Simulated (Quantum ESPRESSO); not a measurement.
# Band extrema and thermoelectric coefficients of LaScSe3 (invented, perovskite type), part 2 of 6

Wanted: the gap, valleys, effective masses and constant-relaxation-time transport of LaScSe3 (invented, perovskite type).

Quantum ESPRESSO 7.5; DFT PBE, scalar-relativistic, plane waves, GBRV ultrasoft pseudopotentials.

So far, gap on the ground-state mesh (eV): step 2 (a first look on a coarse mesh) 0.666.

**3. Relaxation**

Gaps and masses hang on the geometry, which is therefore relaxed at this level first.

File relax.in:

```
 &control
    calculation='vc-relax',
    prefix='x',
    outdir='./tmp',
    pseudo_dir='./pseudo',
    tprnfor=.true.,
    tstress=.true.,
    forc_conv_thr=2.0d-05,
    etot_conv_thr=1.0d-07,
    nstep=40,
 /
 &system
    ibrav=0,
    nat=5,
    ntyp=3,
    ecutwfc=40.0,
    ecutrho=240.0,
    occupations='fixed',
    nbnd=22,
 /
 &electrons
    conv_thr=1.0d-11,
    mixing_beta=0.7,
    electron_maxstep=100,
 /
 &ions
 /
 &cell
    press_conv_thr=0.1,
 /
ATOMIC_SPECIES
 La    138.9055  La.upf
 Sc     44.9559  Sc.upf
 Se     78.9710  Se.upf
CELL_PARAMETERS angstrom
     5.450000000    0.000000000    0.000000000
     0.000000000    5.450000000    0.000000000
     0.000000000    0.000000000    5.450000000
ATOMIC_POSITIONS crystal
 La     0.000000000   0.000000000   0.000000000
 Sc     0.500000000   0.500000000   0.500000000
 Se     0.500000000   0.500000000   0.000000000
 Se     0.500000000   0.000000000   0.500000000
 Se     0.000000000   0.500000000   0.500000000
K_POINTS automatic
 6 6 6 0 0 0
```

Started as:

```
$ OMP_NUM_THREADS=1 mpirun -n 4 pw.x -nk 4 -in relax.in > relax.out
```

What it wrote:

```text
[banner, memory and clock lines left out]
Program PWSCF v.7.5

     Message from routine setup:
     using ibrav=0 with symmetry is DISCOURAGED, use correct ibrav instead

     G-vector sticks info

     bravais-lattice index     =            0
     lattice parameter (alat)  =      10.2990  a.u.
     unit-cell volume          =    1092.4111 (a.u.)^3
     number of atoms/cell      =            5
     number of atomic types    =            3
     number of electrons       =        40.00
     number of Kohn-Sham states=           22
     kinetic-energy cutoff     =      40.0000  Ry
     charge density cutoff     =     240.0000  Ry
     scf convergence threshold =      1.0E-11
     mixing beta               =       0.7000
     number of iterations used =            8  plain     mixing
     energy convergence thresh.=      1.0E-07
     force convergence thresh. =      2.0E-05
     press convergence thresh. =      1.0E-01
     Exchange-correlation= SLA  PW   PBE  PBE
                           (   1   4   3   4   0   0   0)
     nstep                     =           40

     celldm(1)=  10.299007  celldm(2)=   0.000000  celldm(3)=   0.000000
     celldm(4)=   0.000000  celldm(5)=   0.000000  celldm(6)=   0.000000

     crystal axes: (cart. coord. in units of alat)
               a(1) = (   1.000000   0.000000   0.000000 )
               a(2) = (   0.000000   1.000000   0.000000 )
               a(3) = (   0.000000   0.000000   1.000000 )

     reciprocal axes: (cart. coord. in units 2 pi/alat)
               b(1) = (  1.000000  0.000000  0.000000 )
               b(2) = (  0.000000  1.000000  0.000000 )
               b(3) = (  0.000000  0.000000  1.000000 )

     PseudoPot. # 1 for La read from file:
     ./pseudo/La.upf
     Pseudo is Ultrasoft + core correction, Zval = 11.0
     Using radial grid of  995 points,  8 beta functions with:
                l(1) =   0
                l(2) =   0
                l(3) =   1
                l(4) =   1
                l(5) =   2
                l(6) =   2
                l(7) =   3
                l(8) =   3
     Q(r) pseudized with  8 coefficients,  rinner =    1.700   1.700   1.700
                                                       1.700   1.700   1.700
                                                       1.700

     PseudoPot. # 2 for Sc read from file:
     ./pseudo/Sc.upf
     Pseudo is Ultrasoft + core correction, Zval = 11.0
     Using radial grid of  849 points,  6 beta functions with:
                l(1) =   0
                l(2) =   0
                l(3) =   1
                l(4) =   1
                l(5) =   2
                l(6) =   2
     Q(r) pseudized with  6 coefficients,  rinner =    1.200   1.200   1.200
                                                       1.200   1.200

     PseudoPot. # 3 for Se read from file:
     ./pseudo/Se.upf
     Pseudo is Ultrasoft + core correction, Zval =  6.0
     Using radial grid of  877 points,  6 beta functions with:
                l(1) =   0
                l(2) =   0
[...]
Q(r) pseudized with  8 coefficients,  rinner =    1.300   1.300   1.300
                                                       1.300   1.300

     atomic species   valence    mass     pseudopotential
     La               11.00   138.90550     La( 1.00)
     Sc               11.00    44.95590     Sc( 1.00)
     Se                6.00    78.97100     Se( 1.00)

     48 Sym. Ops., with inversion, found

   Cartesian axes

     site n.     atom                  positions (alat units)
         1        La     tau(   1) = (   0.0000000   0.0000000   0.0000000  )
         2        Sc     tau(   2) = (   0.5000000   0.5000000   0.5000000  )
         3        Se     tau(   3) = (   0.5000000   0.5000000   0.0000000  )
         4        Se     tau(   4) = (   0.5000000   0.0000000   0.5000000  )
         5        Se     tau(   5) = (   0.0000000   0.5000000   0.5000000  )

     number of k points=    20
                       cart. coord. in units 2pi/alat
        k(    1) = (   0.0000000   0.0000000   0.0000000), wk =   0.0092593
        k(    2) = (   0.0000000   0.0000000   0.1666667), wk =   0.0555556
        k(    3) = (   0.0000000   0.0000000   0.3333333), wk =   0.0555556
        k(    4) = (   0.0000000   0.0000000  -0.5000000), wk =   0.0277778
        k(    5) = (   0.0000000   0.1666667   0.1666667), wk =   0.1111111
        k(    6) = (   0.0000000   0.1666667   0.3333333), wk =   0.2222222
        k(    7) = (   0.0000000   0.1666667  -0.5000000), wk =   0.1111111
        k(    8) = (   0.0000000   0.3333333   0.3333333), wk =   0.1111111
        k(    9) = (   0.0000000   0.3333333  -0.5000000), wk =   0.1111111
        k(   10) = (   0.0000000  -0.5000000  -0.5000000), wk =   0.0277778
        k(   11) = (   0.1666667   0.1666667   0.1666667), wk =   0.0740741
        k(   12) = (   0.1666667   0.1666667   0.3333333), wk =   0.2222222
        k(   13) = (   0.1666667   0.1666667  -0.5000000), wk =   0.1111111
        k(   14) = (   0.1666667   0.3333333   0.3333333), wk =   0.2222222
        k(   15) = (   0.1666667   0.3333333  -0.5000000), wk =   0.2222222
        k(   16) = (   0.1666667  -0.5000000  -0.5000000), wk =   0.0555556
[...]
Dense  grid:    68507 G-vectors     FFT dimensions: (  54,  54,  54)

     Smooth grid:    37385 G-vectors     FFT dimensions: (  45,  45,  45)

     Initial potential from superposition of free atoms

     starting charge      39.9653, renormalised to      40.0000

     negative rho (up, down):  7.070E-02 0.000E+00
     Starting wfcs are   45 randomized atomic wfcs

     per-process dynamical memory:    80.3 Mb

     Self-consistent Calculation

     iteration #  1     ecut=    40.00 Ry     beta= 0.70
     Davidson diagonalization with overlap
     ethr =  1.00E-02,  avg # of iterations =  1.0

     negative rho (up, down):  6.921E-02 0.000E+00

     total energy              =    -327.98198455 Ry
     estimated scf accuracy    <       0.42060797 Ry

     iteration #  2     ecut=    40.00 Ry     beta= 0.70
     Davidson diagonalization with overlap
     ethr =  1.05E-03,  avg # of iterations = 12.4

     negative rho (up, down):  1.691E-02 0.000E+00

     total energy              =    -325.28656516 Ry
     estimated scf accuracy    <      71.02031936 Ry

     iteration #  3     ecut=    40.00 Ry     beta= 0.70
     Davidson diagonalization with overlap
     c_bands:  1 eigenvalues not converged
     c_bands:  1 eigenvalues not converged
     ethr =  1.05E-03,  avg # of iterations = 12.1

     negative rho (up, down):  1.975E-02 0.000E+00

[...]
3        Se     tau(   3) = (   0.4694179   0.4694179   0.0000000  )
         4        Se     tau(   4) = (   0.4694179   0.0000000   0.4694179  )
         5        Se     tau(   5) = (   0.0000000   0.4694179   0.4694179  )

     number of k points=    20
                       cart. coord. in units 2pi/alat
[...]
k(   13) = (   0.1775248   0.1775248  -0.5325745), wk =   0.1111111
        k(   14) = (   0.1775248   0.3550497   0.3550497), wk =   0.2222222
        k(   15) = (   0.1775248   0.3550497  -0.5325745), wk =   0.2222222
        k(   16) = (   0.1775248  -0.5325745  -0.5325745), wk =   0.0555556
        k(   17) = (   0.3550497   0.3550497   0.3550497), wk =   0.0740741
        k(   18) = (   0.3550497   0.3550497  -0.5325745), wk =   0.1111111
        k(   19) = (   0.3550497  -0.5325745  -0.5325745), wk =   0.0555556
        k(   20) = (  -0.5325745  -0.5325745  -0.5325745), wk =   0.0092593

     Dense  grid:    56667 G-vectors     FFT dimensions: (  48,  48,  48)

     Smooth grid:    31031 G-vectors     FFT dimensions: (  40,  40,  40)

     Initial potential from superposition of free atoms

     starting charge      39.9653, renormalised to      40.0000

[...]
Starting wfcs are   45 randomized atomic wfcs

     per-process dynamical memory:    70.7 Mb

     Self-consistent Calculation

[...]
c_bands:  1 eigenvalues not converged
     c_bands:  2 eigenvalues not converged
[...]
c_bands:  1 eigenvalues not converged
[...]
c_bands:  1 eigenvalues not converged
[...]
total energy              =    -328.25840086 Ry
[...]
iteration # 25     ecut=    40.00 Ry     beta= 0.70
     Davidson diagonalization with overlap
     ethr =  2.37E-11,  avg # of iterations =  5.5

[...]
total energy              =    -328.25840087 Ry
     estimated scf accuracy    <          6.9E-11 Ry

     iteration # 26     ecut=    40.00 Ry     beta= 0.70
     Davidson diagonalization with overlap
     ethr =  1.72E-13,  avg # of iterations = 17.1

[...]
total energy              =    -328.25840087 Ry
     estimated scf accuracy    <          1.1E-09 Ry

     iteration # 27     ecut=    40.00 Ry     beta= 0.70
     Davidson diagonalization with overlap
     ethr =  1.72E-13,  avg # of iterations =  4.6

     negative rho (up, down):  4.524E-02 0.000E+00

     total energy              =    -328.25840087 Ry
     estimated scf accuracy    <          4.0E-10 Ry

     iteration # 28     ecut=    40.00 Ry     beta= 0.70
     Davidson diagonalization with overlap
     ethr =  1.72E-13,  avg # of iterations =  5.5

     negative rho (up, down):  4.524E-02 0.000E+00

     total energy              =    -328.25840087 Ry
     estimated scf accuracy    <          1.5E-12 Ry

     iteration # 29     ecut=    40.00 Ry     beta= 0.70
     Davidson diagonalization with overlap
     ethr =  1.00E-13,  avg # of iterations =  1.1

     negative rho (up, down):  4.524E-02 0.000E+00

     total energy              =    -328.25840087 Ry
     estimated scf accuracy    <          3.0E-13 Ry

     iteration # 30     ecut=    40.00 Ry     beta= 0.70
     Davidson diagonalization with overlap
     ethr =  1.00E-13,  avg # of iterations =  1.0

     negative rho (up, down):  4.524E-02 0.000E+00

     total energy              =    -328.25840087 Ry
     estimated scf accuracy    <          1.2E-13 Ry

     iteration # 31     ecut=    40.00 Ry     beta= 0.70
     Davidson diagonalization with overlap
     ethr =  1.00E-13,  avg # of iterations =  1.0

     negative rho (up, down):  4.524E-02 0.000E+00

     total energy              =    -328.25840087 Ry
     estimated scf accuracy    <          1.6E-13 Ry

     iteration # 32     ecut=    40.00 Ry     beta= 0.70
     Davidson diagonalization with overlap
     ethr =  1.00E-13,  avg # of iterations =  1.0

     negative rho (up, down):  4.524E-02 0.000E+00

     End of self-consistent calculation

[...]
k = 0.0000 0.0000 0.3550 (  3864 PWs)   bands (ev):

[...]
k = 0.0000 0.0000-0.5326 (  3868 PWs)   bands (ev):

[...]
k = 0.0000 0.1775 0.1775 (  3868 PWs)   bands (ev):

[...]
k = 0.0000 0.1775 0.3550 (  3866 PWs)   bands (ev):

[...]
k = 0.0000 0.1775-0.5326 (  3874 PWs)   bands (ev):

[...]
k = 0.0000 0.3550 0.3550 (  3846 PWs)   bands (ev):

[...]
k = 0.0000 0.3550-0.5326 (  3874 PWs)   bands (ev):

[...]
k = 0.0000-0.5326-0.5326 (  3900 PWs)   bands (ev):

[...]
k = 0.1775 0.1775 0.1775 (  3845 PWs)   bands (ev):

[...]
k = 0.1775 0.1775 0.3550 (  3853 PWs)   bands (ev):

[...]
k = 0.1775 0.1775-0.5326 (  3850 PWs)   bands (ev):

[...]
k = 0.1775 0.3550 0.3550 (  3864 PWs)   bands (ev):

[...]
k = 0.1775 0.3550-0.5326 (  3868 PWs)   bands (ev):

[...]
k = 0.1775-0.5326-0.5326 (  3876 PWs)   bands (ev):

[...]
5.6688   6.6502   6.6502   7.9322   9.0499   9.0499

          k = 0.3550 0.3550 0.3550 (  3884 PWs)   bands (ev):

   -41.1271 -26.0504 -19.8217 -19.8217 -19.8217  -9.5648  -9.5589  -9.5589
    -4.2509  -3.9181  -3.9181   3.5273   4.3625   4.5083   4.5083   5.4049
     5.4049   7.2649   7.2649   7.6292   9.0489   9.0490

          k = 0.3550 0.3550-0.5326 (  3862 PWs)   bands (ev):

   -41.1271 -26.0501 -19.8235 -19.8216 -19.8216  -9.5710  -9.5596  -9.5561
    -4.1433  -3.9568  -3.9236   3.4256   4.1237   4.3582   4.5354   5.4190
     5.4444   7.3362   7.3963   7.7372   9.0530   9.0569

          k = 0.3550-0.5326-0.5326 (  3868 PWs)   bands (ev):

   -41.1271 -26.0499 -19.8235 -19.8235 -19.8215  -9.5673  -9.5673  -9.5550
    -4.0469  -3.9573  -3.9573   3.2348   4.0584   4.3672   4.3672   5.3996
     5.4598   7.5554   7.5554   7.9925   9.0595   9.0596

          k =-0.5326-0.5326-0.5326 (  3840 PWs)   bands (ev):

   -41.1271 -26.0497 -19.8233 -19.8233 -19.8233  -9.5639  -9.5639  -9.5639
    -3.9670  -3.9670  -3.9670   3.0142   4.2132   4.2132   4.2132   5.4056
     5.4056   8.0224   8.0224   8.0224   9.0659   9.0659

     highest occupied, lowest unoccupied level (ev):     8.0224    8.7497

!    total energy              =    -328.25840087 Ry
     estimated scf accuracy    <          8.9E-14 Ry

     The total energy is the sum of the following terms:
     one-electron contribution =     -56.07083709 Ry
     hartree contribution      =      43.28196408 Ry
     xc contribution           =    -151.89496557 Ry
     ewald contribution        =    -163.57456229 Ry

     convergence has been achieved in  32 iterations

     negative rho (up, down):  4.524E-02 0.000E+00

     Forces acting on atoms (cartesian axes, Ry/au):

     atom    1 type  1   force =     0.00000000    0.00000000    0.00000000
     atom    2 type  2   force =     0.00000000    0.00000000    0.00000000
     atom    3 type  3   force =     0.00000000    0.00000000    0.00000000
     atom    4 type  3   force =     0.00000000    0.00000000    0.00000000
     atom    5 type  3   force =     0.00000000    0.00000000    0.00000000

     Total force =     0.000000     Total SCF correction =     0.000000

     Computing stress (Cartesian axis) and pressure

     negative rho (up, down):  4.524E-02 0.000E+00
          total   stress  (Ry/bohr**3)                   (kbar)     P=       -0.38
  -0.00000260   0.00000000   0.00000000           -0.38        0.00        0.00
   0.00000000  -0.00000260   0.00000000            0.00       -0.38        0.00
   0.00000000   0.00000000  -0.00000260            0.00        0.00       -0.38

     XML data file, charge density, pseudopotentials, collected wavefunctions
```

Wall time 4.6 min (4 MPI ranks of Intel Xeon Platinum 8488C (Sapphire Rapids), shared host); peak memory 0.27 GiB; 19 min of CPU time.

Step by step:

| step | energy less that of the first step (eV) | largest force (eV/Å) | volume (Å³) |
| --- | --- | --- | --- |
| 1 | 0.0000 | 0.0000 | 161.88 |
| 2 | -0.2995 | 0.0000 | 155.40 |
| 3 | -0.6349 | 0.0000 | 146.01 |
| 4 | -0.8146 | 0.0000 | 132.64 |
| 5 | -0.8171 | 0.0000 | 134.14 |
| 6 | -0.8171 | 0.0000 | 133.96 |
| 7 | -0.8171 | 0.0000 | 133.95 |
| 8 | -0.8122 | 0.0000 | 133.95 |

| conventional cell, symmetrised | before | after | change |
| --- | --- | --- | --- |
| a (Å) | 5.450 | 5.117 | -6.1 % |
| b (Å) | 5.450 | 5.117 | -6.1 % |
| c (Å) | 5.450 | 5.117 | -6.1 % |
| volume (Å³/atom) | 32.38 | 26.79 | -17.2 % |

The relaxed structure:

```xyz
5
Lattice="5.1167 0.0000 0.0000 0.0000 5.1167 0.0000 0.0000 0.0000 5.1167" Properties=species:S:1:pos:R:3 pbc="T T T"
La    0.0000    0.0000    0.0000
Sc    2.5583    2.5583    2.5583
Se    2.5583    2.5583    0.0000
Se    2.5583    0.0000    2.5583
Se    0.0000    2.5583    2.5583
```

Numbers from this step:

```
free energy                  : -4466.1831 eV
energy per atom              : -893.2366 eV
volume per atom              : 26.79 Å³
pressure                     : -0.038 GPa
gap on the ground-state mesh : 0.7273 eV
```

The cell shrank by 17.2 % in volume.

[end of part 2 of 6]

[Launcher and loader lines and one remark on files are left out of these logs.]

[Logs are printed without paths, hosts, clocks, repeated set-up lines and the standing remarks that a program may print on its own settings, such as how far it seeks lower states.]

[Hosts, paths, dates, database ids (printed as entryN), source tags and the programs' standing remarks are cut or masked in the printed files.]
